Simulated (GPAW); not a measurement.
# ethane-1,2-diamine between two Au chains: converging a transmission, part 3 of 6

Wanted: a convergence study of zero-bias transport through ethane-1,2-diamine between two Au chains, with run times.

GPAW 26.7.0; GPAW LCAO, PAW setups; Landauer transmission from Green's functions with principal layers (ASE), zero bias.

So far, conductance (G₀): step 2 (the reference run) 0.0461; step 3 (18 atoms, SCF mesh 1×1×4) 0.0415; step 4 (varying the lead periods between scatterer and principal layer …) 0.0442; step 5 (26 atoms, SCF mesh 1×1×2) 0.0527; step 6 (30 atoms, SCF mesh 1×1×2) 0.0547.

## (8) Density threshold: conv = 0.1

The Hamiltonian is taken from the last density. The density threshold is one of the tests that end the cycle; the energy must settle too, so a loose value may not be the test that decides.

This step: GPAW LCAO, PAW setups; Landauer transmission from Green's functions with principal layers (ASE), zero bias (GPAW 26.7.0).

System of this step: ethane-1,2-diamine between two Au chains. The cell holds 22 atoms: 10 Au, 2 N, 8 H and 2 C. Cell: a = 9.000 Å, b = 9.000 Å, c = 30.985 Å, α = 90.0°, β = 90.0°, γ = 90.0°. Regions: left lead, 5 atoms (5 Au); channel, 12 atoms (2 N, 8 H and 2 C); right lead, 5 atoms (5 Au). Vacuum lies along a and b. The structure is stacked along c, and the current runs across the ab planes.

File run.py:

```python
import json
import numpy as np
from ase import Atoms
from ase.transport.calculators import TransportCalculator
from gpaw import GPAW, FermiDirac
from gpaw.lcao.tools import get_lcao_hamiltonian
from scipy.linalg import eigh

# The junction with lead layers at both ends, along the third cell vector
device = Atoms(
    ['Au', 'Au', 'Au', 'Au', 'Au', 'N', 'H', 'H', 'H', 'H', 'C', 'C', 'H', 'H', 'H', 'H', 'N', 'Au', 'Au', 'Au', 'Au', 'Au'],
    positions=[
        [4.50000, 4.50000, 1.30000],
        [4.50000, 4.50000, 3.90000],
        [4.50000, 4.50000, 6.50000],
        [4.50000, 4.50000, 9.10000],
        [4.50000, 4.50000, 11.70000],
        [4.03658, 4.50000, 13.65585],
        [3.42217, 5.31360, 13.68303],
        [3.42218, 3.68639, 13.68304],
        [5.54958, 5.38161, 14.79225],
        [5.54958, 3.61842, 14.79226],
        [4.90002, 4.50001, 14.83468],
        [4.09999, 4.50002, 16.15021],
        [3.45042, 3.61843, 16.19263],
        [3.45044, 5.38162, 16.19263],
        [5.57783, 3.68640, 17.30185],
        [5.57783, 5.31361, 17.30186],
        [4.96343, 4.50000, 17.32904],
        [4.50000, 4.50000, 19.28489],
        [4.50000, 4.50000, 21.88489],
        [4.50000, 4.50000, 24.48489],
        [4.50000, 4.50000, 27.08489],
        [4.50000, 4.50000, 29.68489]],
    cell=[[9.0, 0.0, 0.0], [0.0, 9.0, 0.0], [0.0, 0.0, 30.98489]],
    pbc=True)

# One principal layer of the lead: the first 3 atoms of the device
lead = Atoms(
    ['Au', 'Au', 'Au'],
    positions=[
        [4.50000, 4.50000, 1.30000],
        [4.50000, 4.50000, 3.90000],
        [4.50000, 4.50000, 6.50000]],
    cell=[[9.0, 0.0, 0.0], [0.0, 9.0, 0.0], [0.0, 0.0, 7.8]],
    pbc=True)

settings = dict(mode='lcao', basis='dzp', xc='PBE', h=0.18,
                occupations=FermiDirac(0.1), maxiter=250,
                mixer=dict(beta=0.1, nmaxold=8, weight=100.0),
                convergence=dict(density=0.1))
energies = np.arange(-2, 2 + 1e-9, 0.05)
eta = 0.0001
n1, n2 = 1, 1
# k and -k transmit alike, so half of the mesh across the current serves
mesh = [(i, j) for i in range(n1) for j in range(n2) if (i, j) <= (-i % n1, -j % n2)]
weights = np.array([1 if (i, j) == (-i % n1, -j % n2) else 2 for i, j in mesh]) / (n1 * n2)

# [... helper functions left out ...]
fermi_lead = ground_state(lead, (1, 1, 15), 'lead.txt')
fermi_device = ground_state(device, (1, 1, 3), 'device.txt')
# [... loop over the mesh left out, but for ...]
        # Shift the lead onto the potential of the device's first layer
        shift = ((H[:, 0, 0] - H0[:, 0, 0]) / S0[0, 0]).real.mean()
# [...]
kT = 8.617333e-5 * 500
bias = [0.1, 0.2, 0.5, 1.0, 1.5, 2.0]
# [... integrals and printing left out ...]
```

Started as:

```sh
$ OMP_NUM_THREADS=1 OPENBLAS_NUM_THREADS=2 python run.py
```

What it wrote:

```text
basis functions: device 242, principal layer 45
Fermi level: lead -4.6477 eV, device -3.5703 eV; lead shifted by -0.0042 eV
largest coupling past the next layer 2.46e-07 eV, largest misfit of the first layer 0.105 eV
  E-E_F (eV)   T (one spin)  [channel counts left out]
    -2.000    3.9235e-03
    -1.950    5.2918e-03
    -1.900    7.4233e-03
    -1.850    9.7550e-03
    -1.800    1.2088e-02
    -1.750    1.4349e-02
    -1.700    1.6521e-02
    -1.650    1.8612e-02
    -1.600    2.0646e-02
    -1.550    2.2658e-02
    -1.500    2.4697e-02
    -1.450    2.6826e-02
    -1.400    2.9145e-02
    -1.350    3.1812e-02
    -1.300    3.5138e-02
    -1.250    3.9751e-02
[...]
1.650    3.4464e-02
     1.700    3.5318e-02
     1.750    3.6266e-02
     1.800    3.7316e-02
     1.850    3.8482e-02
     1.900    3.9775e-02
     1.950    4.1214e-02
     2.000    4.2818e-02
conductance at 500 K: 0.045392 G0 a cell; thermopower 18.84 uV/K
current from the zero-bias T(E) at 0.1 V: 0.35281 uA
current from the zero-bias T(E) at 0.2 V: 0.71175 uA
current from the zero-bias T(E) at 0.5 V: 1.8356 uA
current from the zero-bias T(E) at 1.0 V: 3.6058 uA
current from the zero-bias T(E) at 1.5 V: 5.0026 uA
current from the zero-bias T(E) at 2.0 V: 6.2202 uA
```

Wall time 41 s (2 threads of Intel Xeon 6975P-C (Granite Rapids), shared host); peak memory 1.5 GiB.

This step gave:

```yaml
conductance: 0.04539 G₀
largest_misfit_of_the_first_principal_layer: 0.1050 eV
shift_that_aligns_the_lead: -0.004237 eV
basis_functions_of_the_junction: 242
transmission_at_the_fermi_level_one_spin: 0.04420
```

One spin. Transmission, zone mean against energy, zero at the Fermi level:

```
energy (eV)  transmission, zone mean
     -2.000                  0.00392
     -1.800                   0.0121
     -1.600                   0.0206
     -1.400                   0.0291
     -1.200                   0.0478
     -1.000                   0.0311
     -0.800                   0.0346
     -0.600                   0.0419
     -0.400                   0.0598
     -0.250                   0.0645
     -0.200                   0.0640
      0.000                   0.0442
      0.200                   0.0359
      0.400                   0.0320
      0.600                   0.0301
      0.800                   0.0295
      1.000                   0.0292
      1.200                   0.0299
      1.400                   0.0313
      1.600                   0.0337
      1.800                   0.0373
      2.000                   0.0428
```

Not self-consistent under bias; the bias window is split evenly. Current through one cell, from the zero-bias transmission against bias:

```
bias (V)  current through one cell, from the zero-bias transmission (μA)
   0.100                                                           0.353
   0.200                                                           0.712
   0.500                                                            1.84
   1.000                                                            3.61
   1.500                                                            5.00
   2.000                                                            6.22
```

The conductance, 0.0454 G₀, lies 1.5 % below that of the base run.

## (9) Density threshold: conv = 0.01

Changes to run.py since step 8:

```diff
@@ -50,3 +50,3 @@
                 mixer=dict(beta=0.1, nmaxold=8, weight=100.0),
-                convergence=dict(density=0.1))
+                convergence=dict(density=0.01))
 energies = np.arange(-2, 2 + 1e-9, 0.05)
```

What it wrote:

```text
basis functions: device 242, principal layer 45
Fermi level: lead -4.6477 eV, device -3.5703 eV; lead shifted by -0.0042 eV
largest coupling past the next layer 2.46e-07 eV, largest misfit of the first layer 0.105 eV
  E-E_F (eV)   T (one spin)  [channel counts left out]
    -2.000    3.9235e-03
    -1.950    5.2918e-03
    -1.900    7.4233e-03
    -1.850    9.7550e-03
    -1.800    1.2088e-02
    -1.750    1.4349e-02
    -1.700    1.6521e-02
    -1.650    1.8612e-02
    -1.600    2.0646e-02
    -1.550    2.2658e-02
    -1.500    2.4697e-02
    -1.450    2.6826e-02
    -1.400    2.9145e-02
    -1.350    3.1812e-02
    -1.300    3.5138e-02
    -1.250    3.9751e-02
[...]
1.650    3.4464e-02
     1.700    3.5318e-02
     1.750    3.6266e-02
     1.800    3.7316e-02
     1.850    3.8482e-02
     1.900    3.9775e-02
     1.950    4.1214e-02
     2.000    4.2818e-02
conductance at 500 K: 0.045392 G0 a cell; thermopower 18.84 uV/K
current from the zero-bias T(E) at 0.1 V: 0.35281 uA
current from the zero-bias T(E) at 0.2 V: 0.71175 uA
current from the zero-bias T(E) at 0.5 V: 1.8356 uA
current from the zero-bias T(E) at 1.0 V: 3.6058 uA
current from the zero-bias T(E) at 1.5 V: 5.0026 uA
current from the zero-bias T(E) at 2.0 V: 6.2202 uA
```

Wall time 41 s (2 threads); peak memory 1.5 GiB.

One spin. Transmission, zone mean against energy, zero at the Fermi level:

energy (eV), transmission, zone mean and a bar:
```
   -2.000     0.0039 
   -1.800     0.0121 ####
   -1.600     0.0206 ########
   -1.400     0.0291 ############
   -1.200     0.0478 ######################
   -1.000     0.0311 #############
   -0.800     0.0346 ###############
   -0.600     0.0419 ###################
   -0.400     0.0598 ############################
   -0.250     0.0645 ##############################
   -0.200     0.0640 ##############################
    0.000     0.0442 ####################
    0.200     0.0359 ################
    0.400     0.0320 ##############
    0.600     0.0301 #############
    0.800     0.0295 #############
    1.000     0.0292 ############
    1.200     0.0299 #############
    1.400     0.0313 ##############
    1.600     0.0337 ###############
    1.800     0.0373 #################
    2.000     0.0428 ###################
```

Not self-consistent under bias; the bias window is split evenly. Current through one cell, from the zero-bias transmission against bias:

```
bias (V)  current through one cell, from the zero-bias transmission (μA)
   0.100                                                           0.353
   0.200                                                           0.712
   0.500                                                            1.84
   1.000                                                            3.61
   1.500                                                            5.00
   2.000                                                            6.22
```

The conductance, 0.0454 G₀, lies 1.5 % below that of the base run.

## (10) Varying the density threshold: conv = 0.001

Changes to run.py since step 9:

```diff
@@ -50,3 +50,3 @@
                 mixer=dict(beta=0.1, nmaxold=8, weight=100.0),
-                convergence=dict(density=0.01))
+                convergence=dict(density=0.001))
 energies = np.arange(-2, 2 + 1e-9, 0.05)
```

What it wrote:

```text
basis functions: device 242, principal layer 45
Fermi level: lead -4.6477 eV, device -3.5816 eV; lead shifted by -0.0199 eV
largest coupling past the next layer 2.46e-07 eV, largest misfit of the first layer 0.076 eV
  E-E_F (eV)   T (one spin)  [channel counts left out]
    -2.000    4.0114e-03
    -1.950    4.8828e-03
    -1.900    6.8731e-03
[...]
1.950    4.0269e-02
     2.000    4.1760e-02
conductance at 500 K: 0.046143 G0 a cell; thermopower 18.82 uV/K
current from the zero-bias T(E) at 0.1 V: 0.35867 uA
current from the zero-bias T(E) at 0.2 V: 0.72378 uA
current from the zero-bias T(E) at 0.5 V: 1.8599 uA
current from the zero-bias T(E) at 1.0 V: 3.5969 uA
current from the zero-bias T(E) at 1.5 V: 5.0053 uA
current from the zero-bias T(E) at 2.0 V: 6.2519 uA
```

It took 48 s on 2 threads; peak memory 1.5 GiB.

The conductance equals that of the base run to 0.2 %.

## (11) Density threshold: conv = 1e-06

Changes to run.py since step 10:

```diff
@@ -50,3 +50,3 @@
                 mixer=dict(beta=0.1, nmaxold=8, weight=100.0),
-                convergence=dict(density=0.001))
+                convergence=dict(density=1e-06))
 energies = np.arange(-2, 2 + 1e-9, 0.05)
```

What it wrote:

```text
basis functions: device 242, principal layer 45
Fermi level: lead -4.6464 eV, device -3.5816 eV; lead shifted by -0.0195 eV
largest coupling past the next layer 2.46e-07 eV, largest misfit of the first layer 0.076 eV
  E-E_F (eV)   T (one spin)  [channel counts left out]
    -2.000    3.9989e-03
    -1.950    4.9049e-03
    -1.900    6.9047e-03
[...]
1.950    4.0281e-02
     2.000    4.1772e-02
conductance at 500 K: 0.046144 G0 a cell; thermopower 18.8 uV/K
current from the zero-bias T(E) at 0.1 V: 0.35867 uA
current from the zero-bias T(E) at 0.2 V: 0.72376 uA
current from the zero-bias T(E) at 0.5 V: 1.8597 uA
current from the zero-bias T(E) at 1.0 V: 3.5962 uA
current from the zero-bias T(E) at 1.5 V: 5.0018 uA
current from the zero-bias T(E) at 2.0 V: 6.2414 uA
```

It took 64 s on 2 threads; peak memory 1.5 GiB.

The conductance equals that of the base run to 0.2 %.

## (12) Convergence in the density threshold

The runs and the base run on one axis.

This step: convergence of the conductance (GPAW 26.7.0).

Table of conductance by log10 of the density threshold:

```
log10 of the density threshold  conductance (G₀)
                         -6.00            0.0461
                         -4.00            0.0461
                         -3.00            0.0461
                         -2.00            0.0454
                         -1.00            0.0454
```

## (13) K-points along the lead: lead_nz = 2

The lead's own mesh along the current sets its density and potential; where the lead is aligned to the junction's end layer, a rigid shift drops out.

This step: GPAW LCAO, PAW setups; Landauer transmission from Green's functions with principal layers (ASE), zero bias (GPAW 26.7.0).

Changes to run.py since step 11:

```diff
@@ -50,3 +50,3 @@
                 mixer=dict(beta=0.1, nmaxold=8, weight=100.0),
-                convergence=dict(density=1e-06))
+                convergence=dict(density=0.0001))
 energies = np.arange(-2, 2 + 1e-9, 0.05)
@@ -59,3 +59,3 @@
 # [... helper functions left out ...]
-fermi_lead = ground_state(lead, (1, 1, 15), 'lead.txt')
+fermi_lead = ground_state(lead, (1, 1, 2), 'lead.txt')
 fermi_device = ground_state(device, (1, 1, 3), 'device.txt')
```

What it wrote:

```text
basis functions: device 242, principal layer 45
Fermi level: lead -4.0359 eV, device -3.5814 eV; lead shifted by 0.4591 eV
largest coupling past the next layer 2.45e-07 eV, largest misfit of the first layer 0.192 eV
  E-E_F (eV)   T (one spin)  channels
    -2.000    4.7046e-03    3.0000
    -1.950    5.5224e-03    3.0000
    -1.900    7.6478e-03    3.0000
    -1.850    1.0060e-02    3.0000
    -1.800    1.2418e-02    3.0000
    -1.750    1.4596e-02    3.0000
    -1.700    1.6556e-02    3.0000
    -1.650    1.8308e-02    3.0000
    -1.600    1.9887e-02    3.0000
    -1.550    2.1347e-02    3.0000
    -1.500    2.2752e-02    3.0000
    -1.450    2.4178e-02    3.0000
    -1.400    2.5713e-02    3.0000
    -1.350    2.7472e-02    3.0000
    -1.300    2.9636e-02    3.0000
    -1.250    3.2535e-02    3.0000
[...]
1.650    3.4203e-02    1.0000
     1.700    3.4950e-02    1.0000
     1.750    3.5778e-02    1.0000
     1.800    3.6696e-02    1.0000
     1.850    3.7716e-02    1.0000
     1.900    3.8849e-02    1.0000
     1.950    4.0112e-02    1.0000
     2.000    4.1521e-02    1.0000
conductance at 500 K: 0.045925 G0 a cell; thermopower 17.13 uV/K
current from the zero-bias T(E) at 0.1 V: 0.35656 uA
current from the zero-bias T(E) at 0.2 V: 0.71726 uA
current from the zero-bias T(E) at 0.5 V: 1.8379 uA
current from the zero-bias T(E) at 1.0 V: 3.577 uA
current from the zero-bias T(E) at 1.5 V: 5.0666 uA
current from the zero-bias T(E) at 2.0 V: 6.2659 uA
```

Run time: 51 s. Hardware: 2 threads; peak memory 1.5 GiB.

Numbers from this step:

```yaml
conductance: 0.04592 G₀
largest_coupling_past_the_next_principal_layer: 2.45e-7 eV
largest_misfit_of_the_first_principal_layer: 0.1921 eV
shift_that_aligns_the_lead: 0.4591 eV
transmission_at_the_fermi_level_one_spin: 0.04513
open_channels_of_the_lead_at_the_fermi_level_one_spin: 3
```

One spin. Transmission, zone mean against energy, zero at the Fermi level:

```
energy (eV)  transmission, zone mean
      -2.00                  0.00470
      -1.90                  0.00765
      -1.80                   0.0124
      -1.70                   0.0166
      -1.55                   0.0213
      -1.45                   0.0242
      -1.35                   0.0275
      -1.25                   0.0325
      -1.15                   0.0553
      -1.05                   0.0354
      -0.90                   0.0290
      -0.80                   0.0312
      -0.70                   0.0408
      -0.60                   0.0522
      -0.50                   0.0527
      -0.40                   0.0516
      -0.25                   0.0662
      -0.15                   0.0582
      -0.05                   0.0487
       0.00                   0.0451
       0.05                   0.0423
       0.15                   0.0380
       0.25                   0.0352
       0.40                   0.0324
       0.50                   0.0312
       0.60                   0.0304
       0.70                   0.0298
       0.80                   0.0299
       0.90                   0.0293
       1.05                   0.0296
       1.15                   0.0299
       1.25                   0.0304
       1.35                   0.0310
       1.45                   0.0319
       1.55                   0.0329
       1.70                   0.0349
       1.80                   0.0367
       1.90                   0.0388
       2.00                   0.0415
```

Crossings of the lead's bands, unfolded to its shortest repeat. Open channels, zone mean against energy, zero at the Fermi level:

```
energy (eV)  open channels, zone mean
      -2.00                         3
      -1.85                         3
      -1.70                         3
      -1.60                         3
      -1.45                         3
      -1.30                         3
      -1.15                         5
      -1.05                         6
      -0.90                         6
      -0.75                         6
      -0.60                         4
      -0.50                         4
      -0.35                         4
      -0.20                         4
      -0.05                         3
       0.00                         3
       0.05                         3
       0.20                         1
       0.35                         1
       0.50                         1
       0.60                         1
       0.75                         1
       0.90                         1
       1.05                         1
       1.15                         1
       1.30                         1
       1.45                         1
       1.60                         1
       1.70                         1
       1.85                         1
       2.00                         1
```

Not self-consistent under bias; the bias window is split evenly. Current through one cell, from the zero-bias transmission against bias:

```
bias (V)  current through one cell, from the zero-bias transmission (μA)
   0.100                                                           0.357
   0.200                                                           0.717
   0.500                                                            1.84
   1.000                                                            3.58
   1.500                                                            5.07
   2.000                                                            6.27
```

The conductance, 0.0459 G₀, lies 0.4 % below that of the base run.

(Continued in part 4 of 6.)

[Logs are printed without paths, hosts, clocks, repeated set-up lines and the standing remarks that a program may print on its own settings, such as how far it seeks lower states.]

[Hosts, paths, dates, database ids (printed as entryN), source tags and the programs' standing remarks are cut or masked in the printed files.]
